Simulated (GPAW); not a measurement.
```cif
data_hf
_symmetry_space_group_name_H-M 'P 1'
_symmetry_Int_Tables_number 1
_cell_length_a 3.2000
_cell_length_b 3.2000
_cell_length_c 31.1872
_cell_angle_alpha 90.000
_cell_angle_beta 90.000
_cell_angle_gamma 60.000
_cell_volume 276.57
loop_
_atom_site_label
_atom_site_type_symbol
_atom_site_fract_x
_atom_site_fract_y
_atom_site_fract_z
_atom_site_occupancy
Hf1 Hf 0.00000 0.00000 0.25652 1
Hf2 Hf 0.66667 0.66667 0.33768 1
Hf3 Hf 0.00000 0.00000 0.41884 1
Hf4 Hf 0.66667 0.66667 0.50036 1
Hf5 Hf 0.00000 0.00000 0.58095 1
Hf6 Hf 0.66667 0.66667 0.66494 1
Hf7 Hf 0.00000 0.00000 0.74123 1
_calc_subject 'A 7-layer slab of Hf(0001) in an electric field'
_calc_method 'GPAW, PAW setups; slab in vacuum (and 2 further levels or steps)'
_calc_program 'GPAW 26.7.0'
_calc_settings_of_one_run 'mode pw, cutoff 400 eV, PBE, k mesh (11, 11), fermi-dirac smearing, smearing width 0.1 eV, nbands 160, dipole on, probe 5.8 Å'
_calc_cost '9 runs, 1.6 h in all on 1 thread of Intel Xeon Platinum 8488C (Sapphire Rapids), shared host (the runs of this entry)'
_calc_notes 'The in-plane lattice was kept as typed, which isn’t the functional’s own and leaves some strain; spin-orbit coupling and temperature are left out.'
_calc_work_function_upper_and_lower_face '4.335 and 4.365 eV'
_calc_dipole_along_the_normal '5.8e-4 e Å, near the numerical noise'
_calc_induced_dipole_per_field '0.974 e Å per V/Å'
_calc_out_of_plane_polarisability_per_area_alpha_eps_0_a '19.9 Å'
```

[Logs are printed without paths, hosts, clocks, repeated set-up lines and the standing remarks that a program may print on its own settings, such as how far it seeks lower states.]

[Hosts, paths, dates, database ids (printed as entryN), source tags and the programs' standing remarks are cut or masked in the printed files.]
